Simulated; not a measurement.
# Calculated records

**Zn2Cr2Ga, from a guessed structure to a relaxed one**

It takes space group P-3m1 (No. 164, trigonal). The conventional cell has a = 4.253 Å, b = 4.253 Å, c = 5.358 Å, α = 90.00°, β = 90.00°, γ = 120.00°. Nearest to Ga lie 6 Zn at 2.63 Å. Nearest to Zn lie 5 Cr at 2.59 to 2.73 Å and 3 Ga at 2.63 Å. Nearest to Cr lie 5 Zn at 2.59 to 2.73 Å. Farther neighbours are not listed.

- method: DFT, PBE, plane-wave PAW, default files, scalar-relativistic, ferromagnetic start, cell and ions relaxed at zero pressure
- program: unnamed code
- settings: cutoff 420 eV, 8×8×6 k-mesh, Fermi-Dirac occupations, smearing width 0.05 eV, collinear spin, starting moments 0 0 0 3 3 μB
- cost: 1 run, 51 s in all on 4 threads of Arm Neoverse V2, shared host (the runs of this entry)
- notes: In doubt: warnings of the run leave room for a lower electronic state, so energies may not be the lowest and differences between runs may mislead. The run is spin-polarised, with a total moment of 7.20 μB a cell (absolute 7.78). The program’s warnings: other magnetic order. The program estimates, without running it, that another magnetic order lies lower than the one relaxed here.
- space group, relaxed: P-3m1
- conventional cell: a = 4.253, b = 4.253, c = 5.358 Å; α = 90.0°, β = 90.0°, γ = 120.0°
- volume per atom: 16.79 Å³ (guess 14.54)
- total moment: 7.20 μB in the cell of 5 atoms

Zn2Cr2Ga relaxes to P-3m1 with a = 4.253, b = 4.253 and c = 5.358 Å. The guessed volume was 13 % too small.

[Hosts, paths, dates, database ids (printed as entryN), source tags and the programs' standing remarks are cut or masked in the printed files.]
